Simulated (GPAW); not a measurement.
Entries from a set of simulations; values are calculated unless marked as measured.

```xyz
5
Lattice="2.700 0.000 0.000 1.350 2.338 0.000 0.000 0.000 25.114" Properties=species:S:1:pos:R:3 subject="Si/Ru(0001): work function by functional and basis" method="GPAW, PAW setups; slab in vacuum (and 2 further levels or steps)" program="GPAW 26.7.0" settings_of_one_run="mode pw, cutoff 400 eV, PBE, k mesh (13, 13), fermi-dirac smearing, smearing width 0.1 eV, nbands 200, dipole on, probe 5.8 Å" cost="10 runs, 88 min in all on 1 thread of Arm Neoverse V1, shared host (the runs of this entry)" notes="The in-plane lattice was kept as typed, which isn’t the functional’s own and leaves some strain; spin-orbit coupling and temperature are left out." work_function_upper_and_lower_face="4.352 and 5.023 eV" dipole_along_the_normal="0.0233 e Å"
Ru    2.700    1.559    8.000
Ru    0.000    0.000   10.138
Ru    2.700    1.559   12.273
Ru    0.000    0.000   14.392
Si    0.000    0.000   16.824
```

[Logs are printed without paths, hosts, clocks, repeated set-up lines and the standing remarks that a program may print on its own settings, such as how far it seeks lower states.]

[Hosts, paths, dates, database ids (printed as entryN), source tags and the programs' standing remarks are cut or masked in the printed files.]
